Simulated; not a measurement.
# Simulated STM of Ru(0001)-(2x1)-Br, hcp site, part 2 of 3

What would an STM show on Ru(0001)-(2x1)-Br, hcp site at several biases?

Plane-wave DFT, PBE, built-in PAW (the session's first sound run).

So far, work function, upper face (eV): step 2 (relaxing the slab) 4.26.

## 3. Images and spectra

This step: plane-wave DFT, PBE, built-in PAW; Tersoff-Hamann images.

In the Tersoff-Hamann model the current follows the density of the states between the Fermi level and the bias, at the tip's place. That density is a faint tail, so the mesh is dense, empty bands are added and converged tightly, and narrow windows give the spectrum.

File input.yaml:

```yaml
crystal:
  lattice:
    - [5.4, 0.0, 0.0]
    - [1.35, 2.3382685902, 0.0]
    - [0.0, 0.0, 25.6352504499]
  atoms:
    - { symbol: Ru, position: [0.33333333, 0.66666667, 0.3315746814] }
    - { symbol: Ru, position: [0.83333333, 0.66666667, 0.3315746814] }
    - { symbol: Ru, position: [0.0, 0.0, 0.4149910695] }
    - { symbol: Ru, position: [0.5, 0.0, 0.4149910695] }
    - { symbol: Ru, position: [0.3344817125, 0.6655182875, 0.4989668475] }
    - { symbol: Ru, position: [0.8326909901, 0.6673090099, 0.4993958518] }
    - { symbol: Ru, position: [0.0049218389, -0.0049218389, 0.579924861] }
    - { symbol: Ru, position: [0.5003298981, -0.0003298981, 0.5804349996] }
    - { symbol: Br, position: [0.2521382302, 0.7478617698, 0.6690389832] }
kpoints:
  mp_grid: { grid: [12, 24, 1] }
hamiltonian:
  xc: pbe
scf:
  occupations: { method: fermi_dirac, width: 0.05 }
  convergence: { dr2_threshold: 1.0e-09 }
  n_extra_bands: 20
efield:
  axis: 3
  dipole_correction: true
  ramp_position: 0.97
  ramp_width: 0.06
output:
  band_densities:
    - { e_range: [-0.3, 0] }
    - { e_range: [-1.0, 0] }
    - { e_range: [-2.0, 0] }
    - { e_range: [0, 0.3] }
    - { e_range: [0, 1.0] }
    - { e_range: [0, 2.0] }
    - { e_range: [-2.0, -1.8] }
    - { e_range: [-1.8, -1.6] }
    - { e_range: [-1.6, -1.4] }
    - { e_range: [-1.4, -1.2] }
    - { e_range: [-1.2, -1.0] }
    - { e_range: [-1.0, -0.8] }
    - { e_range: [-0.8, -0.6] }
    - { e_range: [-0.6, -0.4] }
    - { e_range: [-0.4, -0.2] }
    - { e_range: [-0.2, 0.0] }
    - { e_range: [0.0, 0.2] }
    - { e_range: [0.2, 0.4] }
    - { e_range: [0.4, 0.6] }
    - { e_range: [0.6, 0.8] }
    - { e_range: [0.8, 1.0] }
    - { e_range: [1.0, 1.2] }
    - { e_range: [1.2, 1.4] }
    - { e_range: [1.4, 1.6] }
    - { e_range: [1.6, 1.8] }
    - { e_range: [1.8, 2.0] }
  band_residual_tolerance: 0.0001
  dos: { projected: true, e_range: [-5, 4] }
  write_potential: true
  write_density: true
  volumetric_format: npy
```

Started as:

```console
> dft run input.yaml --threads 4 --pin off --max-ram 6144MiB --backend cpu --events-out ev --progress --plain --runs-dir out
```

Numbers of over 12 decimals in the logs are rounded to 6 here.

The program printed:

```text
[...]
Crystal: 9 atoms, lattice volume = 323.687 Å³
Basis set: ecut = 420 eV, 6327 PW (Γ)
Bands: 88, of which v1, the nominal top of the filled ones, is band 68 counted from 1 (67 counted from 0)
Symmetry: 2 space group operations
[...]
k-points: 85 of 288 (time reversal used)
[...]
SCF iter   1: F=—  HF=-49809.542057 eV  |F-HF|=—  |Δ(HF+E_count)|=         —  Δρ=1.34e-2  dr2=4.83e0  ethr=1.77e-3  p=0.062 e·Å  D=3.48e-2 V/Å  ΔV_dip=-0.89 eV  dr2_dipole=1.03e0  V_vac-E_F(+/−)=3.90/4.80 eV  ⟨swp⟩=8.1  Hψ=33619  notcnv=0  defer=222
[...]
SCF iter  11: F=-49809.436695 eV  HF=-49809.436695 eV  |F-HF|=7.28e-12  |Δ(HF+E_count)|=   4.12e-9  Δρ=1.37e-7  dr2=1.11e-10  ethr=1.00e-12  p=0.048 e·Å  D=2.68e-2 V/Å  ΔV_dip=-0.69 eV  dr2_dipole=2.36e-12  V_vac-E_F(+/−)=4.28/4.97 eV  ⟨swp⟩=18.6  Hψ=29832  notcnv=0
SCF 1 converged in 11 iterations: F = -49809.436695 eV  dr2 = 1.11e-10
[...]
NSCF: frozen V_eff on 20 k-points
efield: sawtooth ramp at fractional position 0.9700 (kept from the solve that this one continues, or follows in the run), width 0.0600; the density the first Hamiltonian is built on has a dipole p = 0.048 e·Å; the dipole correction subtracts the counter field D = 2.68e-2 V/Å, which shifts the + side's vacuum level by -0.69 eV against the − side's; the planar-averaged density in the ramp window peaks in size at 1.1e-6 e/Å³
[...]
SCF converged after 11 iterations
Free energy (F): -49809.436695 eV
[...]
Internal energy: -49809.356249 eV  (E = F + TS)
E sigma→0 (E₀):  -49809.396472 eV
Entropy (-TS):   -0.080446 eV (-8.938 meV/atom)
Fermi energy:    5.734485 eV
Dipole field:    D = 0.026837 V/Å  (p = 0.048006 e·Å, saw-weighted, corrected)
Work function:   Φ+ = 4.2796 eV   Φ− = 4.9675 eV
[...]
--- Band table (eV; the first three rows and the last of 85) ---
  k-point 0: bands = [... 64 lower, 5.6660, 5.7440, 5.8034, 5.8286, 6.3968, 6.6220, 6.6380, 6.7241, ... 16 higher]
  k-point 1: bands = [... 64 lower, 5.5154, 5.7010, 5.7956, 5.8215, 6.0280, 6.5661, 6.6396, 6.6753, ... 16 higher]
  k-point 2: bands = [... 64 lower, 5.2071, 5.4221, 5.5674, 5.7533, 5.8933, 6.1538, 6.2556, 6.6358, ... 16 higher]
  k-point 84: bands = [... 64 lower, 5.0603, 5.0812, 5.7336, 5.8457, 6.0440, 6.3424, 6.6129, 6.8646, ... 16 higher]
--- Band densities, each state counted as filled ---
  window                                       electrons  max residual (eV)  cut levels
  e_range: [-0.3, 0]                            2.562500             5.9e-6           0
  e_range: [-1, 0]                              8.673611             5.9e-6           0
  e_range: [-2, 0]                             21.069444             5.9e-6           0
  e_range: [0, 0.3]                             2.722222             3.5e-5           0
  e_range: [0, 1]                              11.152778             5.0e-5           0
  e_range: [0, 2]                              21.625000             5.0e-5           0
  e_range: [-2, -1.8]                           2.875000             3.1e-6           0
  e_range: [-1.8, -1.6]                         2.659722             3.1e-6           0
  e_range: [-1.6, -1.4]                         2.833333             3.1e-6           0
  e_range: [-1.4, -1.2]                         2.298611             2.8e-6           0
  e_range: [-1.2, -1]                           1.729167             2.6e-6           0
  e_range: [-1, -0.8]                           1.430556             2.6e-6           0
  e_range: [-0.8, -0.6]                         1.826389             3.0e-6           0
  e_range: [-0.6, -0.4]                         1.916667             3.2e-6           0
  e_range: [-0.4, -0.2]                         1.798611             3.1e-6           0
  e_range: [-0.2, 0]                            1.701389             5.9e-6           0
  e_range: [0, 0.2]                             1.798611             3.5e-5           0
  e_range: [0.2, 0.4]                           1.875000             2.9e-5           0
  e_range: [0.4, 0.6]                           1.673611             5.0e-5           0
  e_range: [0.6, 0.8]                           2.361111             3.6e-5           0
  e_range: [0.8, 1]                             3.444444             4.4e-5           0
  e_range: [1, 1.2]                             2.486111             3.4e-5           0
  e_range: [1.2, 1.4]                           2.583333             3.5e-5           0
  e_range: [1.4, 1.6]                           3.097222             3.0e-5           0
  e_range: [1.6, 1.8]                           1.701389             3.3e-5           0
  e_range: [1.8, 2]                             0.604167             2.8e-5           0
```

It took 2.5 min on 4 threads of Arm Neoverse V1, shared host; peak memory 2.6 GiB.

Numbers from this step:

- energy at zero smearing: -49809.3965 eV
- work function, upper face: 4.280 eV
- work function, lower face: 4.968 eV
- dipole along the normal: 0.04801 e·Å
- decay constant at -0.3 V: 1.224 Å⁻¹
- decay constant at -1 V: 1.279 Å⁻¹
- decay constant at -2 V: 1.314 Å⁻¹
- decay constant at +0.3 V: 1.128 Å⁻¹
- decay constant at +1 V: 1.107 Å⁻¹
- decay constant at +2 V: 0.9652 Å⁻¹
- step between the vacuum levels: -0.6880 eV

Tip height over the top atom over a1 and a2. Constant current at the density 1.048e-04 e/Å^3, sample bias +1 V.

Values in Å, 12 rows by 16 columns, each cell a mean:
```
3.06 3.15 3.20 3.22 3.21 3.17 3.11 3.03 2.90 2.78 2.66 2.55 2.54 2.64 2.78 2.93
3.05 3.14 3.20 3.23 3.23 3.20 3.14 3.05 2.92 2.79 2.65 2.54 2.51 2.61 2.75 2.90
3.02 3.12 3.19 3.23 3.24 3.21 3.16 3.08 2.95 2.81 2.66 2.54 2.49 2.58 2.72 2.87
2.99 3.10 3.17 3.22 3.24 3.22 3.17 3.10 2.98 2.84 2.69 2.56 2.50 2.57 2.70 2.84
2.97 3.07 3.15 3.20 3.22 3.21 3.18 3.11 3.00 2.87 2.72 2.59 2.52 2.58 2.69 2.82
2.95 3.04 3.12 3.17 3.20 3.20 3.17 3.11 3.01 2.88 2.75 2.62 2.55 2.60 2.71 2.82
2.95 3.03 3.10 3.14 3.17 3.17 3.15 3.10 3.00 2.89 2.76 2.64 2.59 2.64 2.74 2.84
2.98 3.04 3.09 3.13 3.15 3.15 3.13 3.08 2.99 2.89 2.76 2.65 2.61 2.67 2.77 2.87
3.00 3.06 3.10 3.13 3.14 3.13 3.10 3.05 2.97 2.87 2.76 2.65 2.62 2.69 2.80 2.90
3.03 3.10 3.13 3.15 3.14 3.12 3.08 3.03 2.94 2.84 2.73 2.64 2.62 2.70 2.82 2.93
3.06 3.12 3.16 3.17 3.16 3.13 3.08 3.01 2.91 2.81 2.71 2.62 2.60 2.69 2.82 2.94
3.07 3.14 3.18 3.20 3.18 3.15 3.09 3.01 2.90 2.79 2.68 2.59 2.58 2.67 2.81 2.94
```
Columns: a1 from 0 to 0.95; rows upwards: a2 from 0 to 0.95.

Tip height over the top atom over a1 and a2. Constant current at the density 3.785e-06 e/Å^3, sample bias +1 V.

Ten even steps from '0' (4.30 Å) to '9' (4.64 Å):
```
67899998765321000134
67899998865421000134
67899999865421000134
67899999875421000124
57899999875421000124
57899999875421000124
57899999876421000124
56889999876431000124
56889999876431000124
56789999876431000124
56789999876431000124
56789998876431100124
56789998876431101134
56789998875431101134
57889998765431101234
67889998765431101234
67889998765421001234
67889998765421001234
67899998765421001234
67899998765421000134
```
Columns: a1 from 0 to 0.95; rows upwards: a2 from 0 to 0.95.

Tip height over the top atom over a1 and a2. Constant current at the density 3.192e-05 e/Å^3, sample bias -1 V.

Ten even steps from '_' (2.31 Å) to '@' (3.27 Å):
```
%%%%@@@@@@@@@@%%##**++==::..____::==++##
%%%%@@@@@@@@@@%%##**++==::..____..--++**
##%%@@@@@@@@@@%%%%##++==::..____..--++**
##%%@@@@@@@@@@@@%%##++==::..____..--==**
##%%@@@@@@@@@@@@%%##**==::..____..::==**
##%%@@@@@@@@@@@@%%##**==--..____..::==**
##%%%%@@@@@@@@@@%%##**==--..____..::==++
**##%%@@@@@@@@@@%%##**++--..____..::==++
**##%%@@@@@@@@@@%%##**++--::____..::==++
**##%%%%@@@@@@@@%%##**++--::......--==++
**##%%%%@@@@@@%%%%##**++--::....::--==++
**##%%%%@@@@@@%%%%##**++--::....::--==**
####%%%%%%@@%%%%%%##**++--::....::==++**
####%%%%%%%%%%%%####**++--::....::==++**
##%%%%%%%%%%%%%%####**==--::....--==++**
##%%%%%%@@%%%%%%##**++==--::....--==++**
##%%%%@@@@@@%%%%##**++==--::....--==++##
%%%%@@@@@@@@%%%%##**++==--......::==++##
%%%%@@@@@@@@%%%%##**++==::..__..::==++##
%%%%@@@@@@@@@@%%##**++==::..__..::==++##
```
Columns: a1 from 0 to 0.95; rows upwards: a2 from 0 to 0.95.

Tip height over the top atom over a1 and a2. Constant current at the density 6.446e-05 e/Å^3, sample bias -2 V.

Ten even steps from '0' (2.34 Å) to '9' (3.25 Å):
```
88999998765421002356
88999998865421001356
78999998875421001356
78999999875421001356
78999999876421001346
78999999876431001246
78999999876431001246
78899999876431001245
78899999876531001345
77899999876532001345
77899998876532112346
77889998876532112356
78889998876532112356
78889988876432112456
78899988776432112456
78899988765432112456
78999988765431112456
88999988765431012457
88999998765421012457
88999998765421002457
```
Columns: a1 from 0 to 0.95; rows upwards: a2 from 0 to 0.95.

Density over a1 and a2. Constant height 4.5 Å over the top atom, sample bias +0.3 V.

Values in units of 1e-7 e/Å³, 12 rows by 16 columns, each cell a mean:
```
8.3 9.1 9.5 9.6 9.3 8.7 7.9 7.0 6.1 5.5 5.1 5.0 5.2 5.7 6.4 7.3
8.3 9.0 9.5 9.7 9.4 8.8 8.0 7.1 6.1 5.5 5.1 4.9 5.2 5.7 6.4 7.2
8.2 9.0 9.5 9.7 9.4 8.8 8.0 7.1 6.2 5.5 5.1 4.9 5.1 5.6 6.3 7.2
8.1 8.9 9.4 9.6 9.4 8.9 8.1 7.2 6.2 5.6 5.1 5.0 5.1 5.6 6.3 7.1
8.1 8.8 9.3 9.5 9.3 8.8 8.1 7.2 6.3 5.6 5.2 5.0 5.2 5.6 6.3 7.1
8.0 8.7 9.2 9.4 9.2 8.8 8.1 7.2 6.3 5.6 5.2 5.0 5.2 5.6 6.3 7.1
8.0 8.7 9.1 9.3 9.1 8.7 8.0 7.2 6.3 5.7 5.2 5.1 5.2 5.7 6.3 7.1
8.1 8.7 9.1 9.3 9.0 8.6 7.9 7.1 6.3 5.6 5.2 5.1 5.3 5.7 6.4 7.2
8.1 8.8 9.2 9.3 9.0 8.5 7.8 7.1 6.2 5.6 5.2 5.1 5.3 5.8 6.4 7.2
8.2 8.9 9.3 9.3 9.0 8.5 7.8 7.0 6.1 5.6 5.2 5.1 5.3 5.8 6.5 7.3
8.3 9.0 9.4 9.4 9.1 8.5 7.8 7.0 6.1 5.5 5.1 5.0 5.3 5.8 6.5 7.3
8.3 9.0 9.4 9.5 9.2 8.6 7.8 7.0 6.1 5.5 5.1 5.0 5.2 5.7 6.5 7.3
```
Columns: a1 from 0 to 0.95; rows upwards: a2 from 0 to 0.95.

Local density of states 4 A over the top atom against energy, zero at the Fermi level; values in e/(Å³ eV):

| energy (eV) | mean over the cell | over Br (atom 9) | over Ru (atom 7) |
| --- | --- | --- | --- |
| -1.90 | 8.6e-7 | 1.4e-6 | 9.1e-7 |
| -1.70 | 1.3e-6 | 2.0e-6 | 1.4e-6 |
| -1.50 | 2.6e-6 | 3.8e-6 | 2.8e-6 |
| -1.30 | 3.8e-6 | 5.7e-6 | 4.5e-6 |
| -1.10 | 2.2e-6 | 3.3e-6 | 2.6e-6 |
| -0.90 | 2.8e-6 | 4.4e-6 | 3.1e-6 |
| -0.70 | 3.3e-6 | 5.3e-6 | 4.0e-6 |
| -0.50 | 2.0e-6 | 3.1e-6 | 2.3e-6 |
| -0.30 | 1.7e-6 | 2.5e-6 | 2.0e-6 |
| -0.10 | 2.3e-6 | 3.5e-6 | 2.5e-6 |
| 0.10 | 4.3e-6 | 5.5e-6 | 5.2e-6 |
| 0.30 | 1.1e-5 | 1.4e-5 | 1.2e-5 |
| 0.50 | 6.0e-6 | 7.9e-6 | 6.5e-6 |
| 0.70 | 1.7e-5 | 2.4e-5 | 1.7e-5 |
| 0.90 | 2.0e-5 | 2.9e-5 | 1.9e-5 |
| 1.10 | 1.9e-5 | 2.6e-5 | 1.8e-5 |
| 1.30 | 2.0e-5 | 2.7e-5 | 1.9e-5 |
| 1.50 | 5.2e-5 | 6.9e-5 | 4.9e-5 |
| 1.70 | 3.4e-5 | 5.0e-5 | 3.3e-5 |
| 1.90 | 3.8e-5 | 4.8e-5 | 3.8e-5 |

States from -1 to 0 eV. The planar mean of the window's density by height over the top atom:

| height over the top atom (Å) | planar mean of the window's density (e/Å³) |
| --- | --- |
| 1.50 | 0.00156 |
| 1.75 | 8.1e-4 |
| 2.00 | 4.2e-4 |
| 2.25 | 2.2e-4 |
| 2.50 | 1.2e-4 |
| 2.75 | 6.1e-5 |
| 3.00 | 3.2e-5 |
| 3.25 | 1.7e-5 |
| 3.50 | 8.8e-6 |
| 3.75 | 4.6e-6 |
| 4.00 | 2.4e-6 |
| 4.25 | 1.3e-6 |
| 4.50 | 6.8e-7 |
| 4.75 | 3.6e-7 |
| 5.00 | 1.9e-7 |
| 5.25 | 1.0e-7 |
| 5.50 | 5.5e-8 |
| 5.75 | 3.0e-8 |
| 6.00 | 1.6e-8 |
| 6.25 | 8.8e-9 |
| 6.50 | 4.8e-9 |
| 6.75 | 2.7e-9 |

Projected DOS per atom over height of the atomic layer and energy from the Fermi level. Layers: Ru2 Ru2 Ru2 Ru2 Br from below.

Ten even steps from '_' (0.04 states/eV) to '@' (2.47 states/eV), each cell a mean:
```
__________
__________
__________
__________
..________
--==----..
++##%%++..
##**####..
++==--==..
++--::==..
++--::==..
++--::==..
++----++..
##**==**..
@@**++##..
**++++**..
****##**..
----==--::
======----
======----
++**==++==
--++==++++
```
Columns: height of the atomic layer (Å) from 8.5 to 17.2; rows upwards: energy from the Fermi level (eV) from -4.97 to 3.92.

Band density in the ca plane at fractional y = 0.666, with atoms of Ru and Br within 0.2 Å of it.

Ten steps, logarithmic in the rise over the least value, from '0' (0.00 Å⁻³) to '9' (0.19 Å⁻³), each cell a mean:
```
88874234433467753334442110000000000000000000
99985112223678874223322100000000000000000000
99985112213678874223322100000000000000000000
88874224333567753234432110000000000000000000
56653245533345432455543110000000000000000000
44432356532233312576653110000000000000000000
55543345533345422466653111100000000000000000
88874234433467642344542123210000000000000000
99985112223578763223321233221000000000000000
99985112213578863223311342232100000000000000
88874223333467752334432344442100000000000000
56553345532345422455542345542100000000000000
44332356532223212566542233321000000000000000
55543355543344432465543111110000000000000000
```
Columns run along c (16.0 Å, from fractional 0.31 to 0.94 of the cell), rows up along a (5.4 Å). Atoms in or near the plane, at fractional coordinates: Ru at (0.33, 0.33), Ru at (0.33, 0.83), Ru at (0.50, 0.33), Ru at (0.50, 0.83), Br at (0.67, 0.25).

Band density in the ca plane at fractional y = 0.666, with atoms of Ru and Br within 0.2 Å of it.

Values in Å⁻³, 8 rows by 16 columns, each cell a mean:
```
0.35 0.14 0.02 0.02 0.15 0.15 0.03 0.04 0.01 0.00 0.00 0.00 0.00 0.00 0.00 0.00
0.46 0.18 0.01 0.02 0.19 0.19 0.02 0.03 0.01 0.00 0.00 0.00 0.00 0.00 0.00 0.00
0.13 0.05 0.06 0.04 0.06 0.05 0.06 0.07 0.01 0.00 0.00 0.00 0.00 0.00 0.00 0.00
0.06 0.03 0.08 0.04 0.03 0.02 0.10 0.09 0.01 0.01 0.00 0.00 0.00 0.00 0.00 0.00
0.35 0.15 0.03 0.03 0.13 0.12 0.03 0.04 0.02 0.03 0.01 0.00 0.00 0.00 0.00 0.00
0.47 0.19 0.01 0.02 0.16 0.16 0.02 0.03 0.03 0.03 0.02 0.00 0.00 0.00 0.00 0.00
0.13 0.05 0.06 0.04 0.06 0.04 0.06 0.07 0.03 0.06 0.02 0.00 0.00 0.00 0.00 0.00
0.06 0.03 0.08 0.04 0.03 0.03 0.09 0.08 0.01 0.02 0.01 0.00 0.00 0.00 0.00 0.00
```
Columns run along c (16.0 Å, from fractional 0.31 to 0.94 of the cell), rows up along a (5.4 Å). Atoms in or near the plane, at fractional coordinates: Ru at (0.33, 0.33), Ru at (0.33, 0.83), Ru at (0.50, 0.33), Ru at (0.50, 0.83), Br at (0.67, 0.25).

Band density in the ca plane at fractional y = 0.666, with atoms of Ru and Br within 0.2 Å of it.

Values in Å⁻³, 8 rows by 16 columns, each cell a mean:
```
0.8 0.3 0.1 0.1 0.3 0.3 0.1 0.1 0.0 0.0 0.0 0.0 0.0 0.0 0.0 0.0
1.0 0.4 0.0 0.1 0.4 0.4 0.1 0.1 0.0 0.0 0.0 0.0 0.0 0.0 0.0 0.0
0.3 0.1 0.1 0.1 0.2 0.1 0.1 0.2 0.0 0.0 0.0 0.0 0.0 0.0 0.0 0.0
0.2 0.1 0.2 0.1 0.1 0.1 0.2 0.2 0.0 0.0 0.0 0.0 0.0 0.0 0.0 0.0
0.8 0.3 0.1 0.1 0.3 0.3 0.1 0.1 0.0 0.1 0.0 0.0 0.0 0.0 0.0 0.0
1.0 0.4 0.0 0.1 0.4 0.4 0.1 0.1 0.1 0.1 0.0 0.0 0.0 0.0 0.0 0.0
0.3 0.1 0.1 0.1 0.1 0.1 0.1 0.2 0.1 0.1 0.0 0.0 0.0 0.0 0.0 0.0
0.2 0.1 0.2 0.1 0.1 0.1 0.2 0.2 0.0 0.0 0.0 0.0 0.0 0.0 0.0 0.0
```
Columns run along c (16.0 Å, from fractional 0.31 to 0.94 of the cell), rows up along a (5.4 Å). Atoms in or near the plane, at fractional coordinates: Ru at (0.33, 0.33), Ru at (0.33, 0.83), Ru at (0.50, 0.33), Ru at (0.50, 0.83), Br at (0.67, 0.25).

By hand: a state at energy E under a flat barrier decays with κ = 0.512 √(barrier in eV) Å⁻¹. For the window at +0.3 V the mean barrier is 4.28 − (+0.15) = 4.13 eV, so κ = 1.04 Å⁻¹ for states at the zone centre; the fit gives 1.13 Å⁻¹. It is larger, as for states with momentum along the surface, which decay faster.

Over the biases and setpoints the corrugation runs from 0.30 to 0.97 Å.

(Continued in part 3 of 3.)

[Logs are printed without paths, hosts, clocks, repeated set-up lines and the standing remarks that a program may print on its own settings, such as how far it seeks lower states.]

[Hosts, paths, dates, database ids (printed as entryN), source tags and the programs' standing remarks are cut or masked in the printed files.]
